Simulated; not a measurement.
# Ho2TeSe2: relaxing a made-up structure, part 2 of 2

This structure for Ho2TeSe2 is made up. Its elements were placed in a known structure type with a cell scaled to their sizes. What cell does the guess relax to, and how far off was it?

DFT, PBEsol, plane-wave PAW, default files, scalar-relativistic, ferromagnetic start, cell and ions relaxed at zero pressure (the session's first sound run).

So far, absolute magnetization (μB): step 2 (relaxing cell and atoms) 7.91. The relaxed cell has a, b, c = 4.193, 5.583, 13.081 Å (conventional setting).

In doubt: warnings of the run leave room for a lower electronic state, so energies may not be the lowest and differences between runs may mislead; a part-filled 4f shell, where there is one, can sit in one of many states, so energies may not be the lowest and differences between runs may mislead; derivatives with an open 4f shell can jump between states, which bears on forces and vibrations.

### 3. Bands of the relaxed cell

A second self-consistent run takes a narrower smearing and the mesh shown in its input; the bands follow along the standard path of the relaxed lattice.

This step: DFT, PBEsol, plane-wave PAW, default files, scalar-relativistic, ferromagnetic start, bands and density of states at the relaxed cell.

Input file input.yaml:

```yaml
crystal:
  lattice:
    - [-2.0967324773, 2.7914835133, 6.5406471992]
    - [2.0967324773, -2.7914835133, 6.5406471992]
    - [2.0967324773, 2.7914835133, -6.5406471992]
  atoms:
    - { symbol: Ho, position: [0.1676508874, 0.6676508874, 0.5], spin: 3.7 }
    - { symbol: Ho, position: [0.8323491126, 0.3323491126, 0.5], spin: 3.7 }
    - { symbol: Te, position: [0.0, 0.0, 0.0] }
    - { symbol: Se, position: [0.3118843638, 0.3118843638, 0.0] }
    - { symbol: Se, position: [0.6881156362, 0.6881156362, 0.0] }
magnetization:
  spin_polarized: true
kpoints:
  mp_grid: { grid: [10, 10, 10] }
  band_path:
    path:
      - [[0.0, 0.0, 0.0], [-0.27569121, 0.27569121, 0.27569121], [-0.48015376, 0.48015376, 0.07122866], [-0.5, 0.5, 0.0], [-0.75, 0.25, 0.25], [-0.5, 0.0, 0.5], [-0.72430879, -0.27569121, 0.72430879], [-0.5, -0.5, 0.5], [0.0, 0.0, 0.0], [-0.29553745, 0.29553745, -0.29553745], [-0.5, 0.0, 0.0], [-0.75, 0.25, 0.25]]
      - [[-0.51984624, 0.51984624, -0.07122866], [-0.29553745, 0.29553745, -0.29553745]]
      - [[-0.70446255, -0.29553745, 0.29553745], [-0.5, -0.5, 0.5]]
    npoints: 6
scf:
  occupations: { method: fermi_dirac, width: 0.03 }
  n_extra_bands: 13
hamiltonian:
  xc: pbesol
  pseudopotentials: { kind: paw }
output:
  forces: true
  stress: true
  write_bands: true
  dos: { projected: true }
  write_density: true
  write_potential: true
  elf: true
  volumetric_format: npy
```

Run with:

```bash
> dft run input.yaml --threads 4 --pin off --max-ram 10240MiB --backend cpu --events-out ev --progress --plain --runs-dir out
```

Numbers of over 12 decimals in the logs are rounded to 6 here.

Output:

```text
Warning: the band count 58 (scf.n_extra_bands) hosts the net moment |M| = 7.4000 μB (N_el = 90) but caps the reachable moment at 2·n_bands − N_el = 26.0000 μB, below the 59 bands that the automatic rule leaves for it — a moment growing past the seed, or the majority channel's smearing tail, pins there with fewer empty majority states than that count leaves; raise or omit scf.n_extra_bands unless the cap is intended
Warning: where this run starts from atoms, the 4f shell of Ho (site 0, from 0) starts with a moment of 3.52 μB, by Hund's first rule and in the place of the 3.70 μB that the deck gives it, the electrons of either spin spread evenly over its orbitals. The first iterations hold it so, then one of them chooses the order of the orbitals in the run's own bands; that SCF has its whole band count from the start. From atoms the spins of two such shells start parallel, and a state with them opposed can lie lower; the other sense is tried behind the close alone, where the run goes by scf.lower_state_search: [rest of the remark cut]
[...]
Ho: projections on atomic orbitals take those of the free atom [Kr 4d10] 4f11 5s2 5p6 5d0 6s2, of charge +0.00 (hamiltonian.pseudopotentials.projection_atoms); the dataset's partial waves leave at most 4.5e-4 of an orbital's norm unspanned inside its sphere
[...]
Crystal: 5 atoms, lattice volume = 153.129 Å³
Basis set: ecut = 420 eV, 2987 PW (Γ), exchange–correlation on 100×100×100 points (8 copies of the dense FFT grid, shifted against one another)
Bands: 58, of which v1, the nominal top of the filled ones, is band 45 counted from 1 (44 counted from 0)
Symmetry: 8 space group operations
[...]
k-points: 171 of 1000
[...]
SCF iter   1: F=—  HF=-40196.009557 eV  |F-HF|=—  |Δ(HF+E_count)|=         —  Δρ=4.72e-2 (↑4.00e-2 ↓4.72e-2)  dr2=2.27e1  dr2_m=3.46e-2  M=7.094 μB ∫|m|=7.098 μB  β_m=0.30  ethr=3.10e-3  ⟨swp⟩=5.5  Hψ=69371  notcnv=0  defer=94
[...]
SCF iter   9: F=—  HF=-40172.611350 eV  |F-HF|=—  |Δ(HF+E_count)|=         —  Δρ=1.58e-2 (↑8.19e-4 ↓1.58e-2)  dr2=7.25e-2  dr2_m=8.60e-2  M=7.940 μB ∫|m|=7.965 μB  β_m=0.78  ethr=1.10e-5  ⟨swp⟩=2.7  Hψ=40728  notcnv=0  defer=1113
[...]
iteration 9: the lowest order of the open f orbitals that was found in this iteration's bands is taken; the next order that was found lies 101 meV over it there
SCF iter  10: F=—  HF=-40173.493777 eV  |F-HF|=—  |Δ(HF+E_count)|=         —  Δρ=5.20e-3 (↑1.78e-3 ↓5.20e-3)  dr2=3.46e-2  dr2_m=4.95e-3  M=7.918 μB ∫|m|=7.940 μB  β_m=0.78  ethr=1.10e-5  ⟨swp⟩=3.0  Hψ=46853  notcnv=0  defer=1113
[...]
SCF iter  22: F=-40173.550040 eV  HF=-40173.550040 eV  |F-HF|=5.20e-8  |Δ(HF+E_count)|=   3.58e-8  Δρ=3.66e-6 (↑1.15e-6 ↓3.66e-6)  dr2=3.32e-8  dr2_m=2.60e-9  M=7.952 μB ∫|m|=7.972 μB  ethr=1.11e-10  ⟨swp⟩=17.0  Hψ=153784  notcnv=0
SCF 1 converged in 22 iterations: F = -40173.550040 eV  dr2 = 3.32e-8
[...]
NSCF: frozen V_eff on 81 k-points
SCF converged after 22 iterations
Magnetization: 7.9518 μB (48.9759 up, 41.0241 down)
Absolute magnetization: 7.9534 μB (∫|ρ↑−ρ↓|, with the PAW one-centre terms)
[...]
Per-site moments (μB) at R_I (Å): [(3.743920, 1.156770), (3.743920, 1.156770), (0.108250, 1.251578), (0.067861, 1.156770), (0.067861, 1.156770)]
Free energy (F): -40173.550040 eV
[...]
Internal energy: -40173.544012 eV  (E = F + TS)
E sigma→0 (E₀):  -40173.547026 eV
Entropy (-TS):   -0.006029 eV (-1.206 meV/atom)
Fermi energy:    8.266811 eV
[...]
--- Forces (eV/Å), atoms counted from 1 ---
  atom   1  Ho    -0.00000000    -0.00000000    -0.00609280
  atom   2  Ho     0.00000000     0.00000000     0.00609280
  atom   3  Te     0.00000000     0.00000000    -0.00000000
  atom   4  Se     0.00000000    -0.00000000    -0.00315606
  atom   5  Se    -0.00000000     0.00000000     0.00315606
  max |Σ_I F_I| component: 1.58e-30 eV/Å
--- Stress (GPa, compression-positive) ---
       -0.016916      -0.000000      -0.000000
       -0.000000      -0.019595       0.000000
       -0.000000       0.000000      -0.022643
  P = ⅓ Tr σ = -0.0197 GPa (-0.197 kbar)
--- Band table (eV; the first three rows and the last of 342) ---
  k-point 0 ↑: bands = [... 41 lower, 5.7016, 6.1482, 6.5435, 6.6488, 6.7616, 8.3077, 8.3104, 8.4507, ... 9 higher]
  k-point 1 ↑: bands = [... 41 lower, 5.7407, 6.0878, 6.4066, 6.5826, 6.8501, 7.7269, 8.1173, 8.2024, ... 9 higher]
  k-point 2 ↑: bands = [... 41 lower, 5.7863, 6.0295, 6.2462, 6.3775, 6.5261, 6.8853, 7.8473, 7.8884, ... 9 higher]
  k-point 170 ↓: bands = [... 41 lower, 8.4104, 8.4944, 8.5698, 8.6539, 8.6776, 8.7543, 8.8131, 8.8650, ... 9 higher]
```

Elapsed: 2.2 min, on 4 threads of Intel Xeon Platinum 8488C (Sapphire Rapids), shared host; peak memory 2.1 GiB; 8.4 min of CPU time.

The column dr2 measures how far the density is from self-consistency, as an energy; F and HF (Harris–Foulkes) agree once it is small.

Numbers from this step:

```yaml
free_energy: -40173.5500 eV
energy_at_zero_smearing: -40173.5470 eV
smearing_term_ts: 0.006029 eV
fermi_energy: 8.267 eV
magnetization: 7.952 μB
absolute_magnetization: 7.953 μB
site_moments: 3.744, 3.744, 0.1083, 0.06786, 0.06786 μB
pressure: -0.01972 GPa
```

bands.tsv at the labelled points (eV, zero at the Fermi level; the bands that come nearest the Fermi level along the path):

```
point  band_46_up  band_47_up  band_48_up  band_40_dn  band_41_dn  band_42_dn  band_43_dn  band_44_dn
    Γ        0.04        0.04        0.18       -0.48        0.10        0.13        0.18        0.49
    X       -0.99       -0.79       -0.41       -0.20        0.14        0.15        0.20        0.29
    L       -1.66       -1.62       -0.32       -0.11        0.13        0.14        0.15        0.16
    T       -1.93       -1.64       -0.28       -0.08        0.13        0.14        0.15        0.15
    W       -1.79       -1.73       -0.36       -0.11        0.13        0.14        0.15        0.15
    R       -1.20       -0.79       -0.46       -0.22        0.14        0.15        0.16        0.26
   X1       -0.99       -0.79       -0.41       -0.20        0.14        0.15        0.20        0.29
    Z       -0.91       -0.66       -0.54       -0.39        0.14        0.23        0.30        0.39
    Γ        0.04        0.04        0.18       -0.48        0.10        0.13        0.18        0.49
    Y       -0.84       -0.53       -0.49       -0.46        0.15        0.16        0.24        0.30
    S       -1.60       -0.44        0.04       -0.31        0.13        0.16        0.21        0.22
    W       -1.79       -1.73       -0.36       -0.11        0.13        0.14        0.15        0.15
   L1       -1.66       -1.62       -0.32       -0.11        0.13        0.14        0.15        0.16
    Y       -0.84       -0.53       -0.49       -0.46        0.15        0.16        0.24        0.30
   Y1       -0.84       -0.53       -0.49       -0.46        0.15        0.16        0.24        0.30
    Z       -0.91       -0.66       -0.54       -0.39        0.14        0.23        0.30        0.39
```

Spin density in the ac plane of the conventional cell at fractional y = 0.000, with atoms of Ho and Te and Se within 0.2 Å of it.

Ten even steps from '_' (-0.02 × 1e0 e/Å³) to '@' (7.83 × 1e0 e/Å³), each cell a mean:
```
____________________________
____________________________
____________________________
__________..##@@==__________
__________..==**--__________
____________________________
____________________________
____________________________
____________________________
____________________________
____________________________
____________________________
____________________________
____________________________
____________________________
____________________________
____________________________
____________________________
____________________________
__________..##@@==__________
__________..==++::__________
____________________________
____________________________
____________________________
```
Columns run along a (4.2 Å), rows up along c (13.1 Å), edges of the conventional cell, whose origin can differ from the input's. Atoms in or near the plane, at fractional coordinates: Ho at (0.50, 0.17), Ho at (0.50, 0.83), Te at (0.00, 0.00), Se at (0.00, 0.31), Se at (0.00, 0.69).

Electrostatic potential energy in the ac plane of the conventional cell at fractional y = 0.000, with atoms of Ho and Te and Se within 0.2 Å of it. With pseudopotentials it is smooth inside the atoms' cores, unlike the true potential.

Ten even steps from '_' (-43 eV) to '@' (14 eV), each cell a mean:
```
@@@@****%%@@@@@@@@@@##**##@@
****##%%%%%%%%%%%%%%%%%%****
@@@@%%%%##==--::--**##%%%%@@
@@@@%%##==________::**%%@@@@
@@@@%%##==..______::**%%@@@@
####%%%%##**====++##%%%%%%##
******##%%%%%%%%%%%%%%**++**
%%##++##@@@@@@@@@@@@%%****##
******%%@@@@@@@@@@@@@@##****
%%%%@@@@@@@@@@@@@@@@@@@@@@%%
@@@@@@@@@@@@@@@@@@@@@@@@@@@@
@@@@@@@@@@@@@@@@@@@@@@@@@@@@
@@@@@@@@@@@@@@@@@@@@@@@@@@@@
@@@@@@@@@@@@@@@@@@@@@@@@@@@@
##%%%%@@@@@@@@@@@@@@@@@@%%##
******%%@@@@@@@@@@@@@@##++**
%%##++##@@@@@@@@@@@@%%****##
******%%%%%%%%%%%%%%%%##****
%%%%%%%%##==::::--++##%%%%%%
@@@@%%##==________::++%%@@@@
@@@@%%##++..______--**%%@@@@
%%%%%%%%##**++==++##%%%%%%%%
##****##%%%%%%%%%%%%%%##**##
@@@@##**%%@@@@@@@@@@##**%%@@
```
Columns run along a (4.2 Å; values clipped at the 3rd and 97th percentile), rows up along c (13.1 Å), edges of the conventional cell, whose origin can differ from the input's. Atoms in or near the plane, at fractional coordinates: Ho at (0.50, 0.17), Ho at (0.50, 0.83), Te at (0.00, 0.00), Se at (0.00, 0.31), Se at (0.00, 0.69).

Valence density in the ac plane of the conventional cell at fractional y = 0.000, with atoms of Ho and Te and Se within 0.2 Å of it. It is the smooth field of the valence electrons, not physical close to the nuclei.

Values in e/Å³, 24 rows by 14 columns, each cell a mean:
```
10  6  2  1  0  0  0  0  0  0  0  1  3  8
 1  1  1  0  0  0  0  0  0  0  0  0  1  1
 0  0  0  0  0  1  3  3  2  1  0  0  0  0
 0  0  0  0  2  6 17 22 12  4  1  0  0  0
 0  0  0  0  1  5 13 16  9  3  1  0  0  0
 1  1  0  0  0  1  1  2  1  1  0  0  0  1
11  5  1  1  0  0  0  0  0  0  0  1  2  8
32 12  2  1  0  0  0  0  0  0  0  1  5 21
 4  2  1  0  0  0  0  0  0  0  0  0  1  3
 0  0  0  0  0  0  0  0  0  0  0  0  0  0
 0  0  0  0  0  0  0  0  0  0  0  0  0  0
 0  0  0  0  0  0  0  0  0  0  0  0  0  0
 0  0  0  0  0  0  0  0  0  0  0  0  0  0
 0  0  0  0  0  0  0  0  0  0  0  0  0  0
 1  0  0  0  0  0  0  0  0  0  0  0  0  1
10  4  1  0  0  0  0  0  0  0  0  1  2  7
32 12  2  1  0  0  0  0  0  0  0  1  5 22
 4  2  1  0  0  0  0  0  0  0  0  1  1  3
 0  0  0  0  1  1  3  4  2  1  0  0  0  0
 0  0  0  0  2  7 18 23 12  4  1  0  0  0
 0  0  0  0  1  5 12 15  8  3  1  0  0  0
 0  0  0  0  0  1  1  2  1  0  0  0  0  0
 3  2  1  0  0  0  0  0  0  0  0  1  1  2
14  8  2  1  0  0  0  0  0  0  0  1  5 11
```
Columns run along a (4.2 Å), rows up along c (13.1 Å), edges of the conventional cell, whose origin can differ from the input's. Atoms in or near the plane, at fractional coordinates: Ho at (0.50, 0.17), Ho at (0.50, 0.83), Te at (0.00, 0.00), Se at (0.00, 0.31), Se at (0.00, 0.69).

### 4. Summary of results

| Item | Value |
| --- | --- |
| space group, relaxed | Immm |
| conventional cell | a = 4.193, b = 5.583, c = 13.081 Å; α = 90.0°, β = 90.0°, γ = 90.0° |
| volume per atom | 30.63 Å³ (guess 32.98) |
| total moment | 7.91 μB in the cell of 5 atoms |

What this shows: Ho2TeSe2 relaxes to Immm with a = 4.193, b = 5.583 and c = 13.081 Å. The guessed volume was 8 % too large. The space group Immm was held in the relaxation, so the end point is a stationary structure within it and may be a saddle against distortions or other arrangements. The input starts from parallel moments, and no other start was typed. The f shell may be open and has no Hubbard U, so its place in energy and the volume are uncertain. The electronic state may lie above the lowest one. Bands cross the Fermi level, so it is a metal or semimetal at this level. Semilocal functionals can close a small real gap, so this isn't settled for compounds with anions. On the 10×10×10 mesh with the narrower smearing (relaxed on 8×8×8) the largest force component is 0.006 eV/Å and the largest stress component is 0.023 GPa, within the relaxation's thresholds of 0.015 eV/Å and 0.05 GPa. The cutoff wasn't tested. Spin-orbit coupling is left out, which can matter for elements this heavy. No dispersion term is used, so weakly bound directions may come out too long. The program estimates, without running it, that another magnetic order lies lower than the one relaxed here. Nothing here tests whether the compound is stable against decomposition.

[Logs are printed without paths, hosts, clocks, repeated set-up lines and the standing remarks that a program may print on its own settings, such as how far it seeks lower states.]

[Hosts, paths, dates, database ids (printed as entryN), source tags and the programs' standing remarks are cut or masked in the printed files.]
